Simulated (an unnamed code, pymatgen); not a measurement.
# From a powder pattern to the unit cell

A single-phase powder gives the lines below with neutrons of λ = 1.494 Å. It contains Y and Na. Its calculated density is 1.60 g/cm³.

Calculated pattern (pymatgen): kinematic powder neutron diffraction, constant wavelength, bound coherent scattering lengths of natural elements, Lorentz factor 1/(sin² θ cos θ), nuclear scattering alone, isotropic B of 1.23 Å² (Y) and 1.95 Å² (Na). Listed are the 25 strongest lines between 10° and 75°, the first 20.

2θ in degrees (relative intensity): 21.590 (35), 25.931 (26), 30.030 (33), 30.376 (100), 31.394 (30), 33.987 (10), 41.155 (20), 43.241 (17), 43.998 (30), 45.737 (8.1), 48.596 (37), 50.427 (6.3), 53.325 (29), 55.254 (28), 56.525 (10), 58.189 (10), 62.417 (7.1), 63.199 (40), 64.170 (7.8), 68.372 (18)

Q: What are the crystal system, the lattice parameters and the possible space groups?

A cell with hexagonal axes accounts for every line: 1/d² = 4(h² + hk + k²)/(3a²) + l²/c². Least squares over the listed lines gives 4/(3a²) = 0.030071 and 1/c² = 0.032793 Å⁻².

```
2θ (°)  1/d² obs  hkl  1/d² calc
21.590   0.06287  101    0.06286
25.931   0.09021  110    0.09021
30.030   0.12028  200    0.12029
30.376   0.12300  111    0.12301
31.394   0.13118  002    0.13117
33.987   0.15308  201    0.15308
41.155   0.22138  112    0.22139
43.241   0.24329  211    0.24329
43.998   0.25146  202    0.25146
45.737   0.27065  300    0.27064
48.596   0.30343  301    0.30343
50.427   0.32521  103    0.32521
53.325   0.36086  220    0.36086
55.254   0.38535  113    0.38535
56.525   0.40181  302    0.40181
58.189   0.42372  311    0.42372
62.417   0.48115  400    0.48114
63.199   0.49202  222    0.49203
64.170   0.50563  213    0.50564
68.372   0.56578  303    0.56578
```

Cell: a = 6.6588 Å, c = 5.5222 Å; volume 212.0 Å³.

In the true structure no condition holds for general hkl: the lattice is primitive. The space group sets no further condition on zones or rows. Absences alone leave P3, P-3, P312, P321, P3m1, P31m, P-31m, P-3m1, P6, P-6, P6/m, P622, P6mm, P-6m2, P-62m and P6/mmm; intensities must choose among them. The listed lines don't settle it: they also obey conditions that the true group lacks (for one, 00l: l=2n), since the lines that break them are weak, overlapped or out of range. Groups such as P6_3, P6_3/m and P6_322, each with conditions of its own, can't be excluded from this list.

The cell's mass is ρV/1.6605 = 204 u, which 1 × Na5Y (203.85 u each) matches.

The pattern was computed from this structure, Na₅Y, P6/mmm (no. 191):

```csv
site,atom,x,y,z
1a,Y,0,0,0
2c,Na,2/3,1/3,0
3g,Na,0,1/2,1/2
```

A made-up structure: cell and coordinates come from a r2SCAN relaxation of a made-up starting structure.

Wall times of the underlying runs (Na5Y), all on 4 threads of Arm Neoverse V1, shared host:

| program | run | level | atoms | k-mesh | cutoff | wall time |
| --- | --- | --- | --- | --- | --- | --- |
| pymatgen | neutron powder pattern | – | – | – | – | 1.2 s |
| unnamed code | cell relaxation | r2SCAN | 6 | 5×5×5 | 500 eV | 24 s |

[Logs are printed without paths, hosts, clocks, repeated set-up lines and the standing remarks that a program may print on its own settings, such as how far it seeks lower states.]

[A formula made up here can match a known compound.]
